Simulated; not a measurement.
# Cs and OH on Nb(110), hollow start, 2x2 cell: work function, bands and core levels, part 2 of 3

Aim: how the adsorbate changes the work function, the valence spectrum and the core levels in Cs and OH on Nb(110), hollow start, 2x2 cell. Spin–orbit coupling is left out of the bands throughout.

DFT, PBE, plane-wave PAW, default files, scalar-relativistic.

So far, work function, upper face (eV): step 2 (the clean face) 4.48; step 3 (relaxation) 1.92.

## 4. Bands by layer (continued)

Peaks of A(k,E) at the labelled points: for each region the eleven nearest the zero at most, each over 6 % of that point's highest, less those above the energy where the solved bands run out; weight and spread sum the levels within three half widths or 0.3 eV, so near peaks share levels. Peaks of the spectral function, the first 40 of 196 rows:

```
point  weight on  E (eV)  A (1/eV)  weight near the peak  rms spread of levels (eV)
(½,0)      total    -1.6     12.98                 3.381                      0.068
(½,0)      total   -1.48     9.298                 3.479                      0.085
(½,0)      total   -1.18     3.125                 1.506                       0.16
(½,0)      total      -1     1.239                 0.577                      0.088
(½,0)      total    0.12     5.287                 1.899                      0.124
(½,0)      total    0.26      4.18                 1.722                      0.103
(½,0)      total     0.7      0.87                 0.112                      0.016
(½,0)      total    1.16     1.209                 0.628                      0.101
(½,0)      total     1.4      3.77                 1.548                      0.144
(½,0)      total    1.58     3.826                 1.509                      0.115
(½,0)        top   -1.48     0.446                 0.132                      0.117
(½,0)        top   -1.18     0.297                 0.118                      0.183
(½,0)        top      -1     0.254                  0.08                      0.101
(½,0)        top    -0.6     0.128                 0.019                       0.05
(½,0)        top   -0.06     0.406                 0.159                       0.09
(½,0)        top    0.12      0.55                 0.201                       0.13
(½,0)        top    0.26     0.303                 0.148                      0.097
(½,0)        top     0.7     0.105                 0.014                      0.019
(½,0)        top    1.16     0.401                 0.194                      0.107
(½,0)        top     1.4     1.038                 0.357                      0.152
(½,0)        top    1.58     0.721                 0.323                      0.115
(½,0)     middle    -1.6     7.933                 1.886                      0.067
(½,0)     middle   -1.48     4.501                 1.948                      0.087
(½,0)     middle   -1.18     2.077                 0.822                      0.161
(½,0)     middle      -1     0.716                 0.382                      0.083
(½,0)     middle    0.12     2.972                 1.032                      0.118
(½,0)     middle    0.26     2.402                 0.954                        0.1
(½,0)     middle     1.4     1.748                 0.568                      0.138
(½,0)     middle    1.58     1.121                 0.561                      0.121
(½,0)     middle    1.66     1.126                 0.561                      0.121
(½,0)     bottom    -1.6     3.837                 1.189                      0.066
(½,0)     bottom   -1.48     3.982                 1.208                      0.075
(½,0)     bottom   -1.18     0.708                  0.54                      0.127
(½,0)     bottom    0.12     1.564                 0.586                      0.124
(½,0)     bottom    0.26     1.307                 0.546                      0.106
(½,0)     bottom    0.34     1.257                 0.546                      0.106
(½,0)     bottom     0.7     0.273                 0.033                      0.013
(½,0)     bottom    1.16     0.369                 0.137                      0.111
(½,0)     bottom    1.42     0.909                 0.593                      0.134
(½,0)     bottom    1.58     1.925                 0.598                        0.1
```

The DOS has structure finer than the step of the table below, so its rows give means over 2 eV, whole bins alone (the curve runs from -30.0 to 1.43 eV). Peaks (eV: height): total -10.5: 19.9, -6.1: 9.29, -2.6: 23.2, -1.4: 31.6; Nb 4d -2.5: 19.3, -1.4: 30.2; Nb 5s -3.3: 4.64, -0.4: 2.69; Cs 5p -10.5: 19.6; O 2p -9.6: 4.74, -6.1: 7.45.

* holds the states left over by the projection beside any projected weight of its own, shared among the starred shells. The DOS by E, zero at the Fermi level; means over each step; 7 of 12 lines; values in states/eV/cell:

```
E (eV)  total    Nb 4d    Nb 5s   Cs 5p    O 2p  Nb 5p*    Cs 6s
   -26      0        0        0       0       0       0        0
   -24  1.000  0.00299  0.00429  2.4e-4  2.1e-5  5.6e-5   5.7e-4
   -22  1.000   0.0403   0.0257       0  0.0185  0.0154  0.00124
   -20      0        0        0       0       0       0        0
   -18      0        0        0       0       0       0        0
   -16      0        0        0       0       0       0        0
   -14      0        0        0       0       0       0        0
   -12      0        0        0       0       0       0        0
   -10   4.00   0.0862   0.0443    2.97   0.688  0.0186  0.00303
    -8      0        0        0       0       0       0        0
    -6   2.23    0.265    0.322       0    1.61  0.0228  0.00548
    -4   5.58     3.03     2.38       0  0.0276   0.120  0.00758
    -2   21.6     19.2     1.76       0  0.0917   0.410   0.0739
     0   21.0     17.0     1.89       0  0.0815    1.20    0.588
```

This run's widths, added to any smearing of the DOS itself: Gaussian 0.45 eV, Lorentzian 0.2 eV plus 0.05 an eV of depth. Intensity against binding energy, zero at the Fermi level; values in % of the maximum within 13 eV:

```
binding energy (eV)  21.2 eV  40.8 eV  1253.6 eV  1486.7 eV  8047.8 eV
                 -1     2.91     3.07       3.04       3.08       1.37
                  0     44.7     44.6       46.2       46.5       17.9
                  1     95.1     96.2       95.5       95.7       28.9
                  2     67.4     68.9       68.0       68.2       23.3
                  3     49.4     49.0       53.4       54.3       30.7
                  4     8.56     10.8       10.9       11.6       14.7
                  5     4.23     12.1       3.88       4.22       6.84
                  6     20.8     95.6       5.58       5.54       4.04
                  7     3.87     13.1       1.94       2.09       2.38
                  8     3.04     5.91       2.11       2.40       3.49
                  9     8.68     18.2       5.10       5.85       9.10
                 10     41.2     41.8       29.1       34.3       59.7
                 11     27.2     17.2       20.8       24.6       43.6
                 12        -     3.58       3.67       4.32       7.37
                 13        -     1.68       1.70       1.98       3.23
                 14        -     1.07       1.17       1.36       2.12
                 15        -    0.805      0.996       1.15       1.76
                 16        -    0.689      0.973       1.12       1.68
                 17        -    0.665       1.05       1.21       1.80
                 18        -    0.740       1.25       1.42       2.10
                 19        -     1.01       1.66       1.88       2.71
                 20        -     1.92       2.75       3.04       4.07
                 21        -     6.35       7.15       7.66       8.34
                 22        -     7.75       9.73       10.6       14.1
                 23        -     2.83       10.7       12.5       32.1
                 24        -     1.94       12.1       14.3       39.2
                 25        -     1.35       6.29       7.41       15.2
                 26        -     1.50       6.52       7.69       11.9
                 27        -     2.25       10.0       11.9       16.2
                 28        -     4.47       20.6       24.3       31.7
                 29        -     12.4       58.1       68.7       88.0
```

Maxima picked by a test of local sharpness, so broad peaks and shoulders can be missing; peaks within 0.45 eV of a curve's cut are left out. Valence peaks, by row:

```
photon energy (eV)  binding energy (eV)  height (% of the maximum within 13 eV)  main shell  its share (%)
              21.2                 10.4                                   62.86       Cs 5p          96.19
              21.2                 6.05                                   21.06        O 2p           80.1
              21.2                 2.35                                   67.96       Nb 4d          98.31
              21.2                 1.25                                     100       Nb 4d           99.1
              40.8                 21.6                                   9.887        O 2s          75.38
              40.8                 9.65                                   45.68        O 2p          74.18
              40.8                 6.05                                   96.81        O 2p           94.7
              40.8                  2.3                                   69.31       Nb 4d          92.91
              40.8                 1.25                                     100       Nb 4d          96.18
              1254                 23.6                                   14.35       Cs 5s          78.95
              1254                21.65                                   10.88        O 2s          72.53
              1254                10.45                                   47.44       Cs 5p          97.85
              1254                    6                                   5.617       Nb 4d          56.05
              1254                  2.4                                   70.03       Nb 4d          93.98
              1254                 1.25                                     100       Nb 4d           97.7
              1487                 23.6                                   16.97       Cs 5s          79.78
              1487                21.65                                   11.62        O 2s          69.87
              1487                10.45                                   56.28       Cs 5p          98.11
              1487                    6                                   5.577       Nb 4d          55.47
              1487                  2.4                                   70.61       Nb 4d           92.8
              1487                 1.25                                     100       Nb 4d          97.26
              8048                 23.6                                   47.85       Cs 5s          92.01
              8048                10.45                                     100       Cs 5p          99.06
              8048                  2.7                                   31.47       Nb 5s          57.55
              8048                  0.5                                   31.28       Nb 4d          55.31
```

The planar mean, electrostatic potential oscillates, so the rows of the table below give means over windows of 1 Å about each position, cut where the curve ends. Its maxima inside the range that stand out by 2 % of the span (Å: eV): 1.8: 4.53, 8.6: -1.05, 11.0: -1.11, 13.3: -1.52, 16.4: 1.52. Its minima: 7.5: -21.6, 9.9: -21.5, 12.2: -21.4, 14.5: -21.5, 18.1: -2.94.

From the Fermi level. Planar mean, electrostatic potential against z; means over each step:

```
z (Å)  planar mean, electrostatic potential (eV)
    0                                       3.05
    1                                       3.83
    2                                       4.52
    3                                       4.53
    4                                       4.51
    5                                       4.26
    6                                       2.00
    7                                      -12.7
    8                                      -12.5
    9                                      -6.13
   10                                      -17.5
   11                                      -3.52
   12                                      -17.3
   13                                      -6.71
   14                                      -13.2
   15                                      -12.5
   16                                    -0.0836
   17                                     -0.151
   18                                      -2.69
   19                                     -0.594
   20                                       1.40
   21                                       1.79
   22                                       1.90
   23                                       1.93
   24                                       2.15
```

The intensity has structure finer than the step of the table below, so its rows give means over 1 eV, whole bins alone (the curve runs from -30.0 to 1.43 eV). Peaks (eV: height): O K -9.6: 37.2, -6.1: 99.3; O K, E along x -6.2: 153; O K, E along y -6.0: 154; O K, E along z -9.6: 109; Nb L-beta2 -1.3: 100.0.

Shapes are the site's partial DOS without matrix elements, which overweights lines from ligand s bands. Table of intensity by emission energy less the core level's binding energy, zero at the Fermi level; means over each step; values in % of the unpolarised maximum:

```
emission energy less the core level's binding energy (eV)     O K  O K, E along x  O K, E along y  O K, E along z  Nb L-beta2
                                                      -29  0.0377          0.0293          0.0274          0.0564       0.268
                                                      -28  0.0407          0.0292          0.0280          0.0648       0.244
                                                      -27  0.0463          0.0313          0.0301          0.0776       0.239
                                                      -26  0.0549          0.0342          0.0330          0.0975       0.250
                                                      -25  0.0689          0.0379          0.0364           0.132       0.273
                                                      -24  0.0977          0.0425          0.0407           0.210       0.309
                                                      -23   0.187          0.0475          0.0455           0.469       0.364
                                                      -22   0.525          0.0532          0.0511            1.47       0.437
                                                      -21   0.473          0.0604          0.0580            1.30       0.461
                                                      -20   0.197          0.0693          0.0665           0.456       0.450
                                                      -19   0.150          0.0805          0.0770           0.292       0.467
                                                      -18   0.154          0.0946          0.0902           0.278       0.510
                                                      -17   0.179           0.113           0.107           0.317       0.571
                                                      -16   0.222           0.137           0.130           0.399       0.651
                                                      -15   0.292           0.169           0.160           0.545       0.753
                                                      -14   0.410           0.216           0.202           0.812       0.884
                                                      -13   0.639           0.284           0.265            1.37        1.06
                                                      -12    1.20           0.395           0.364            2.83        1.31
                                                      -11    3.63           0.624           0.558            9.69        1.68
                                                      -10    23.1           0.975           0.955            67.4        2.23
                                                       -9    17.8            1.68            1.52            50.1        2.80
                                                       -8    4.80            4.21            3.33            6.85        3.67
                                                       -7    16.9            30.3            17.9            2.41        5.45
                                                       -6    76.3             113             115            1.45        8.61
                                                       -5    13.7            15.6            24.6           0.901        14.5
                                                       -4    3.28            4.20            4.90           0.727        30.9
                                                       -3    3.55            4.18            5.50           0.965        62.4
                                                       -2    3.86            3.69            6.55            1.34        89.4
                                                       -1    3.39            4.13            4.38            1.63        96.3
                                                        0    1.57            1.91            2.01           0.628        63.0
```

Recipe: projected DOS times atomic cross section and asymmetry factor (linear light, 0° from the polarisation), occupied states only, Fermi edge at 300 K, a Lorentzian width of 0.2 eV growing by 0.05 eV per eV of binding energy, and a resolution of 0.45 eV. Each atom is damped by exp[−depth/(λ cos θ)], θ = 45° from the normal, λ from the universal curve. Curves are cut 10 eV under the photon energy, above any shell that the free atom's threshold puts out of reach, or at the lower edge of the window: 11.2 eV at 21.2 eV, 30 eV at 40.8 eV, 30 eV at 1253.6 eV, 30 eV at 1486.7 eV and 30 eV at 8047.8 eV. A star in tables and legends marks shells that hold the states left over by the projection (0.8 % of the filled ones), a stand-in for orbitals that the files don't project on. Matrix elements of the solid and inelastic losses aren't modelled, nor non-dipole terms, which matter above 3 keV.

Share of each shell in the spectrum's area (%), by photon energy:

```
shell  21.2 eV  40.8 eV  1253.6 eV  1486.7 eV  8047.8 eV
Cs 5s      0.0      0.3        4.5        4.9       16.0
Cs 5p     21.4      8.1       11.5       12.6       22.5
 O 2s      0.0      3.3        3.3        3.1        2.0
 O 2p      7.5     30.4        0.4        0.3        0.0
Nb 5s      0.1      0.3        2.8        3.1       10.8
Nb 4p      0.0      6.2       28.2       30.6       38.8
Nb 4d     70.3     50.4       49.0       44.9        9.3
```

The window's lower edge cuts through Nb 4p, so the shares at energies that reach it are artefacts of the cut.

Cross sections used, in Mb an electron:

```
shell  21.2 eV  40.8 eV  1253.6 eV  1486.7 eV  8047.8 eV
Cs 5s        -    0.043     0.0017     0.0013     5.1e-5
Cs 5p      4.1     0.33     0.0015     0.0011     2.8e-5
 O 2s        -     0.40     0.0015     9.4e-4     7.3e-6
 O 2p      2.7      1.6     1.2e-4     6.3e-5     9.4e-8
Nb 5s    0.024    0.027     2.7e-4     2.0e-4     7.0e-6
Nb 4p        -     0.81     0.0037     0.0026     4.0e-5
Nb 4d      5.1      1.1     0.0011     6.5e-4     1.8e-6
```

Regions along c: top from 15.2 to 22.0 Å, middle from 9.9 to 15.2 Å, bottom from 3.5 to 9.6 Å. The top region begins above the slab's first layer, so it holds the added atoms alone, and the space between regions isn't listed.

The largest force component on a free atom is 0.035 eV/Å, a little over the usual target of 0.03 eV/Å. At the Fermi level the DOS is 22.89 states/eV a cell, and on the broadened curves Nb 4d holds 81 % of the total there.

Run time: 76 s on 8 threads of AMD EPYC 9B45 (Zen 5), shared host (SCF, states at listed k-points and DOS, PBE, CsNb16HO, 19 atoms, k-mesh 8×8×1, cutoff 420 eV).

[end of part 2 of 3]

[Logs are printed without paths, hosts, clocks, repeated set-up lines and the standing remarks that a program may print on its own settings, such as how far it seeks lower states.]

[Hosts, paths, dates, database ids (printed as entryN), source tags and the programs' standing remarks are cut or masked in the printed files.]

[Maps of the electrostatic potential energy from the program leave out the sawtooth potential of an applied field or a dipole correction, so their vacuum need not be flat; work functions include it.]
